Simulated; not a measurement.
# Molecular dynamics of amorphous Si0.9Ge0.1 (122 atoms), part 3 of 3

Aim: follow amorphous Si0.9Ge0.1 (122 atoms) for a short time with forces from DFT, then look at structure and electrons in the last frame.

Kohn-Sham DFT, PBE, PAW (set soft_2), plane waves.

The cell: 110 Si and 12 Ge. The quench rate of 200 K/ps far exceeds what a furnace or splat quench reaches. The starting topology of bonds comes from the classical model. Only the Γ point is sampled, in a cell whose shortest periodic width is 14 Å.

So far. Step 3 (Dynamics at 600 K): Over the second half of 200 fs the temperature averages 578 K, rising from about 558 to 606 K (means over the first and last quarter of that half). The conserved energy stays within 0.10 meV/atom, peak to peak. From first frame to last Si has the largest mean square displacement, 0.18 Å² at the end; the farthest move is 0.92 Å. The count of bonds goes from 256 in the first frame to 250 in the last, by one set of cutoffs: 12 pairs passed out of them and 6 came within.

### 5. Single point at the last frame

The last frame is solved once more, with the analyses that the dynamics left out.

File input.yaml:

```yaml
crystal:
  lattice:
    - [13.6169, 0.0, 0.0]
    - [0.0, 13.6169, 0.0]
    - [0.0, 0.0, 13.6169]
  atoms:
    - { symbol: Si, position: [0.56935, 0.51304, 0.06348] }
    - { symbol: Si, position: [0.97075, 0.27587, 0.22796] }
    - { symbol: Si, position: [0.52153, 0.72901, 0.50569] }
    - { symbol: Si, position: [0.25907, 0.7736, 0.63245] }
    - { symbol: Si, position: [0.66967, 0.43076, 0.62812] }
    - { symbol: Si, position: [0.63101, 0.90731, 0.31412] }
    - { symbol: Si, position: [0.17734, 0.61521, 0.32501] }
    - { symbol: Si, position: [0.49497, 0.95834, 0.72921] }
    - { symbol: Si, position: [0.27569, 0.76559, 0.36285] }
    - { symbol: Si, position: [0.29348, 0.55086, 0.21803] }
    - { symbol: Si, position: [0.44256, 0.73326, 0.34696] }
    - { symbol: Si, position: [0.72355, 0.59237, 0.60068] }
    - { symbol: Si, position: [0.13638, 0.0902, 0.35412] }
    - { symbol: Si, position: [0.63866, 0.84008, 0.15319] }
    - { symbol: Si, position: [0.69207, 0.83704, 0.58316] }
    - { symbol: Si, position: [0.93286, 0.66769, 0.40782] }
    - { symbol: Si, position: [0.44015, 0.52525, 0.31048] }
    - { symbol: Si, position: [0.30276, 0.20725, 0.00159] }
    - { symbol: Si, position: [0.4338, 0.36585, 0.23112] }
    - { symbol: Si, position: [0.15209, 0.25069, 0.57407] }
    - { symbol: Si, position: [0.01602, 0.57093, 0.30512] }
    - { symbol: Si, position: [0.44502, 0.72237, 0.83096] }
    - { symbol: Si, position: [0.72241, 0.59658, 0.84794] }
    - { symbol: Si, position: [0.71973, 0.73202, 0.73653] }
    - { symbol: Si, position: [0.17296, 0.03016, 0.91551] }
    - { symbol: Si, position: [0.96157, 0.64692, 0.7354] }
    - { symbol: Si, position: [0.42913, 0.26047, 0.70153] }
    - { symbol: Si, position: [0.89662, 0.07145, 0.04413] }
    - { symbol: Si, position: [0.94439, 0.61214, 0.14186] }
    - { symbol: Si, position: [0.44061, 0.08764, 0.97807] }
    - { symbol: Si, position: [0.32332, 0.91672, 0.71151] }
    - { symbol: Si, position: [0.55885, 0.94092, 0.56912] }
    [... 84 atom lines left out ...]
    - { symbol: Ge, position: [0.80874, 0.29625, 0.95503] }
    - { symbol: Ge, position: [0.97162, 0.83783, 0.44708] }
    - { symbol: Ge, position: [0.85606, 0.92845, 0.55569] }
    - { symbol: Ge, position: [0.04257, 0.89955, 0.19277] }
    - { symbol: Ge, position: [0.82946, 0.29967, 0.46292] }
    - { symbol: Ge, position: [0.14343, 0.31186, 0.21713] }
kpoints:
  mp_grid: { grid: [1, 1, 1] }
hamiltonian:
  xc: pbe
scf:
  occupations: { method: fermi_dirac, width: 0.025 }
output:
  forces: true
  stress: true
  populations: intrinsic
  dos:
    method: { smearing: { sigma: 0.1 } }
    de: 0.1
    projected: { site_lists: { Ge: [Ge], Si: [Si] } }
  eigenvalues: true
  write_density: true
  write_potential: true
  volumetric_format: npy
```

On the command line:

```sh
> dft run input.yaml --threads 4 --pin off --max-ram 8192MiB --backend cpu --events-out ev --progress --plain --runs-dir out
```

Numbers of over 12 decimals in the logs are rounded to 6 here.

Output:

```text
[...]
Crystal: 122 atoms, lattice volume = 2524.845 Å³
Basis set: ecut = 420 eV, 49317 PW (Γ), exchange–correlation on 192×192×192 points (8 copies of the dense FFT grid, shifted against one another)
Bands: 426, of which v1, the nominal top of the filled ones, is band 304 counted from 1 (303 counted from 0)
Symmetry: 1 space group operations
[...]
k-points: 1
[...]
SCF iter   1: F=—  HF=-121436.105281 eV  |F-HF|=—  |Δ(HF+E_count)|=         —  Δρ=3.65e-3  dr2=1.12e0  ethr=1.77e-3  ⟨swp⟩=6.0  Hψ=1868  notcnv=0  defer=49
[...]
SCF iter   9: F=-121435.953531 eV  HF=-121435.953531 eV  |F-HF|=2.37e-9  |Δ(HF+E_count)|=   3.19e-7  Δρ=1.04e-6  dr2=4.91e-8  ethr=1.64e-11  ⟨swp⟩=19.0  Hψ=3570  notcnv=0
SCF 1 converged in 9 iterations: F = -121435.953531 eV  dr2 = 4.91e-8
[...]
SCF converged after 9 iterations
Free energy (F): -121435.953531 eV
[...]
Internal energy: -121435.893173 eV  (E = F + TS)
E sigma→0 (E₀):  -121435.923352 eV
Entropy (-TS):   -0.060359 eV (-0.495 meV/atom)
Fermi energy:    6.437492 eV
[...]
--- Forces (eV/Å), atoms counted from 1 ---
  atom   1  Si    -0.36808588     0.09479296     0.18697459
  atom   2  Si    -0.15687375     0.38122667    -0.36580249
  atom   3  Si    -0.24453747     0.29121287    -0.37959758
  atom   4  Si    -0.01811768    -0.22392755     0.51056520
  atom   5  Si    -0.19822464    -0.42131160     0.30079327
  atom   6  Si    -0.69208881     1.82703497    -0.49085915
  atom   7  Si     1.18945593     0.43256164     0.10405399
  atom   8  Si    -0.28748833     0.25793630     0.15514396
  atom   9  Si    -0.33322873     0.10031629    -0.65504548
  atom  10  Si    -0.04139428     0.61586470    -0.85728059
  atom  11  Si     0.43022425    -0.02635767    -0.21072998
  atom  12  Si     0.74926515     0.40665336     0.64351436
  atom  13  Si    -0.71759932    -0.53098778    -0.04767690
  atom  14  Si    -0.80704806     0.52515488     0.11666849
[...]
atom 121  Ge    -0.26119930    -0.38554340    -0.29627326
  atom 122  Ge     0.43871645     0.00575210    -0.10078877
  max |Σ_I F_I| component: 1.72e-5 eV/Å
--- Stress (GPa, compression-positive) ---
        0.614480      -0.534150      -0.504125
       -0.534150       0.958663       0.373233
       -0.504125       0.373233      -1.719072
  P = ⅓ Tr σ = -0.0486 GPa (-0.486 kbar)
--- Band table (eV) ---
[...]
--- intrinsic populations: 122 sites ---
  site symbol       q [e]
     0     Si      4.0399
     1     Si      3.9975
     2     Si      4.0002
[...]
121     Ge     14.0154
  spilling = -0.000000 (of n_electrons = 608.000000)
```

It took 42 s on 4 threads of Arm Neoverse V2, shared host; peak memory 3.2 GiB; 2.7 min of CPU time.

Read from the output:

```
free energy                             : -121435.9535 eV
free energy per atom                    : -995.3767 eV/atom
SCF cycles                              : 9
pressure                                : -0.04864 GPa
r.m.s. force component                  : 0.6832 eV/Å
longest force                           : 2.654 eV/Å
Fermi energy                            : 6.437 eV
levels partly filled by over 2 per cent : 2
```

Neighbours are counted within 2.88 Å (Si-Si), 2.93 Å (Si-Ge), 2.68 Å (Ge-Ge), the cutoffs taken from the dynamics.

Length of the force by element and coordination:

| element | coordination | atoms | mean length of the force (eV/Å) | spread | least | most |
| --- | --- | --- | --- | --- | --- | --- |
| Ge | all | 12 | 0.882 | 0.296 | 0.450 | 1.62 |
| Ge | 3 | 2 | 0.616 | 0.166 | 0.450 | 0.782 |
| Ge | 4 | 8 | 0.950 | 0.276 | 0.685 | 1.62 |
| Ge | 5 | 2 | 0.879 | 0.327 | 0.552 | 1.21 |
| Si | all | 110 | 1.08 | 0.531 | 0.118 | 2.65 |
| Si | 3 | 3 | 0.571 | 0.19 | 0.357 | 0.819 |
| Si | 4 | 92 | 1.08 | 0.527 | 0.315 | 2.65 |
| Si | 5 | 15 | 1.21 | 0.538 | 0.118 | 2.47 |

Intrinsic-atomic-orbital charges by element and coordination:

| element | coordination | atoms | mean charge (e) | spread | least | most |
| --- | --- | --- | --- | --- | --- | --- |
| Ge | all | 12 | -0.0409 | 0.0268 | -0.0887 | -0.0084 |
| Ge | 3 | 2 | -0.0236 | 0.0082 | -0.0319 | -0.0154 |
| Ge | 4 | 8 | -0.05 | 0.0285 | -0.0887 | -0.0084 |
| Ge | 5 | 2 | -0.0221 | 0.0018 | -0.0239 | -0.0203 |
| Si | all | 110 | 0.0045 | 0.0329 | -0.145 | 0.0791 |
| Si | 3 | 3 | -0.049 | 0.068 | -0.145 | -2.0e-4 |
| Si | 4 | 92 | 0.0058 | 0.0286 | -0.0508 | 0.0791 |
| Si | 5 | 15 | 0.007 | 0.0376 | -0.0513 | 0.0704 |

Density of states as counts of states in windows of 0.5 eV (from the Fermi level), total and the larger projections:

| from (eV) | to (eV) | total | Si p | Si s | Ge p |
| --- | --- | --- | --- | --- | --- |
| -10 | -9.5 | 13.3 | 4.0 | 7.6 | 0.4 |
| -9.5 | -9 | 21.9 | 6.8 | 12.6 | 0.6 |
| -9 | -8.5 | 20.8 | 6.9 | 11.6 | 0.7 |
| -8.5 | -8 | 16.5 | 6.0 | 8.8 | 0.6 |
| -8 | -7.5 | 14.0 | 5.6 | 6.8 | 0.5 |
| -7.5 | -7 | 12.1 | 5.2 | 5.5 | 0.4 |
| -7 | -6.5 | 18.6 | 8.3 | 8.3 | 0.7 |
| -6.5 | -6 | 16.5 | 8.1 | 7.0 | 0.6 |
| -6 | -5.5 | 17.7 | 9.3 | 6.7 | 0.9 |
| -5.5 | -5 | 16.3 | 9.6 | 5.4 | 0.8 |
| -5 | -4.5 | 16.6 | 11.5 | 3.5 | 1.1 |
| -4.5 | -4 | 23.0 | 17.6 | 3.3 | 1.6 |
| -4 | -3.5 | 30.7 | 24.9 | 2.8 | 2.4 |
| -3.5 | -3 | 33.4 | 27.4 | 2.9 | 2.5 |
| -3 | -2.5 | 30.0 | 24.5 | 2.4 | 2.5 |
| -2.5 | -2 | 34.6 | 28.3 | 2.4 | 3.2 |
| -2 | -1.5 | 33.3 | 26.9 | 2.2 | 3.2 |
| -1.5 | -1 | 28.5 | 22.7 | 2.0 | 2.9 |
| -1 | -0.5 | 19.9 | 15.6 | 1.6 | 1.9 |
| -0.5 | 0 | 16.5 | 12.1 | 1.9 | 1.5 |
| 0 | 0.5 | 14.5 | 9.3 | 2.2 | 1.8 |
| 0.5 | 1 | 21.0 | 12.8 | 4.4 | 1.7 |
| 1 | 1.5 | 28.3 | 16.3 | 6.2 | 2.3 |
| 1.5 | 2 | 29.9 | 17.4 | 5.8 | 2.3 |
| 2 | 2.5 | 36.9 | 21.9 | 6.4 | 2.6 |
| 2.5 | 3 | 37.5 | 21.9 | 5.7 | 2.6 |

Between -25 and -10 eV lie 173 more states.

The levels nearest the highest filled one (over half full), pooled over k-points and spins:

| level less the highest filled one (eV) | occupation |
| --- | --- |
| -0.334 | 2 |
| -0.259 | 2 |
| -0.237 | 2 |
| -0.187 | 2 |
| -0.103 | 1.99 |
| 0 | 1.49 |
| 0.0543 | 0.504 |
| 0.154 | 0.013 |
| 0.227 | 0.001 |
| 0.301 | 0 |
| 0.329 | 0 |
| 0.407 | 0 |

Valence density in the ab plane at fractional z = 0.217, with atoms of Si and Ge within 0.2 Å of it. It is the smooth field of the valence electrons, not physical close to the nuclei.

Values in e/Å³, 13 rows by 16 columns, each cell a mean:
```
 1  1  0  0  0  0  0  0  0  0  0  0  0  0  0  0
 4  2  0  0  0  0  0  0  0  0  0  0  0  0  0  0
 0  0  0  0  0  0  0  0  0  0  0  0  0  0  0  0
 0  0  0  0  0  0  0  0  0  0  0  0  0  0  0  0
 0  0  0  0  0  0  0  0  0  0  0  0  0  0  0  0
 0  0  0  0  0  0  0  0  0  0  0  0  0  0  0  0
 0  0  0  0  0  0  0  0  0  0  0  0  0  0  0  0
 0  0  0  0  0  0  0  0  0  0  0  0  0  0  0  0
 0  1 13  1  0  0  0  0  0  0  0  0  0  0  0  0
 0  1  4  0  0  0  0  0  0  0  0  0  0  0  0  0
 0  0  0  0  0  0  0  0  0  0  0  0  0  0  0  0
 0  0  0  0  0  0  0  0  0  0  0  0  0  0  0  0
 0  0  0  0  0  0  0  0  0  0  0  0  0  0  0  0
```
Columns run along a (13.6 Å), rows up along b (13.6 Å). Atoms in or near the plane, at fractional coordinates: Si at (0.97, 0.28), Si at (0.29, 0.55), Si at (0.43, 0.37), Si at (0.86, 0.03), Si at (0.19, 0.03), Si at (0.56, 0.60), Si at (0.58, 0.27), Ge at (0.14, 0.31).

Electrostatic potential energy in the ab plane at fractional z = 0.217, with atoms of Si and Ge within 0.2 Å of it. With pseudopotentials it is smooth inside the atoms' cores, unlike the true potential.

Ten even steps from '0' (-45 eV) to '9' (10 eV), each cell a mean:
```
87889865688888999999999999999987557899
43358999997534799999999999999999889997
32247999997434799999999888999999888987
65578999999878899999998777899999888998
99999999999999999877898878999999999999
99999999999999998644789999999877789999
98888999999999999767899999999730158999
99889999999999999998888999999730158999
99999999999899999997422689999887788888
89999999874347999985000379989999999888
99999999840004899997423689989999999999
99999999862136899999988999999999999999
99999999998889999999999999999888999999
99999999999999876789999999998878899999
99998788999998620048999999999888899999
89874235899998610047888899999999999877
37852114799999876688521379999999998410
16875446899999999997300058999999997300
68999889999999999998643579999999998754
99999999999999999999877899999999999999
99999999999999999997313689999999999999
99999877789999999985100588878998668999
99998610158999999998545788878873002799
99998500058999999999999999999872002699
```
Columns run along a (13.6 Å; values clipped at the 3rd and 97th percentile), rows up along b (13.6 Å). Atoms in or near the plane, at fractional coordinates: Si at (0.97, 0.28), Si at (0.29, 0.55), Si at (0.43, 0.37), Si at (0.86, 0.03), Si at (0.19, 0.03), Si at (0.56, 0.60), Si at (0.58, 0.27), Ge at (0.14, 0.31).

Mean intrinsic-atomic-orbital charges: Ge -0.04, Si +0.00 e. Charges this small depend on the projection, at times even in sign. Within 0.4 eV of the Fermi level the largest share is Si p (72 % of the projected weight).

Local excerpt of 8 atoms (numbers count through the whole input) about Si59, which has 5 bonded neighbours where the commonest count for Si is 4; x, y, z are measured from there.

| atom | x | y | z | distance (Å) | bonds | intrinsic-atomic-orbital charge (e) | Fx | Fy | Fz (eV/Å) |
| --- | --- | --- | --- | --- | --- | --- | --- | --- | --- |
| Si59 | 0.00 | 0.00 | 0.00 | 0.00 | 5 | 0.04 | 0.88 | -0.52 | 0.50 |
| Si71 | -0.90 | 0.56 | -2.02 | 2.28 | 4 | 0.02 | -0.14 | -0.85 | -0.82 |
| Si64 | -1.55 | -1.63 | 0.77 | 2.38 | 4 | -0.01 | -0.80 | 0.91 | 0.32 |
| Si29 | 1.59 | -1.21 | -1.39 | 2.43 | 4 | -0.01 | 0.79 | 1.03 | 1.96 |
| Ge111 | 0.53 | 2.29 | 0.67 | 2.45 | 4 | -0.03 | 0.65 | -0.19 | -0.06 |
| Si16 | 1.43 | -0.45 | 2.23 | 2.69 | 4 | -0.04 | -1.02 | 1.64 | 0.43 |
| Si110 | -1.36 | 1.44 | 2.17 | 2.94 | 4 | -0.01 | 0.17 | -0.84 | 1.25 |
| Si21 | 2.57 | -1.77 | 0.84 | 3.23 | 4 | 0.05 | 0.70 | -0.07 | -1.58 |

The column of bonds counts only the pairs Si-Si within 2.88 Å, Si-Ge within 2.93 Å, Ge-Ge within 2.68 Å; other neighbours, such as metal atoms beside each other in a compound, aren't counted, and periodic images can show an atom twice.

### 6. Summary of results

* mean temperature, second half: 578.1 K
* temperature swing, second half: 29.49 K
* mean pressure, second half: 0.1259 GPa
* slope of the conserved energy against time, by least squares: 0.1111 meV/atom/ps
* free energy per atom: -995.3767 eV/atom
* pressure: -0.04864 GPa
* r.m.s. force component: 0.6832 eV/Å
* wall time of the 3 DFT runs: 27 min

What this shows: Over the second half of 200 fs the temperature averages 578 K, rising from about 558 to 606 K (means over the first and last quarter of that half). The conserved energy stays within 0.10 meV/atom, peak to peak. The count of bonds goes from 256 in the first frame to 250 in the last, by one set of cutoffs: 12 pairs passed out of them and 6 came within. The run spans 0.20 ps, too short for its means to be equilibrium values. With the cutoffs above, 67 % of Ge atoms have 4 and 84 % of Si atoms have 4 bonded neighbours. Counting bands leaves a spacing of only 0.054 eV (at Γ alone), which the smearing bridges: 2 levels are partly filled by over 2 %, so a gap, if any, is small at this level.

**Limits.** The starting topology of bonds comes from the classical model; in DFT 12 of its 256 bonded pairs passed out of the cutoffs and 6 came within them. The pressure of a single frame lacks the kinetic term, about 0.39 GPa here.

[Logs are printed without paths, hosts, clocks, repeated set-up lines and the standing remarks that a program may print on its own settings, such as how far it seeks lower states.]

[Hosts, paths, dates, database ids (printed as entryN), source tags and the programs' standing remarks are cut or masked in the printed files.]
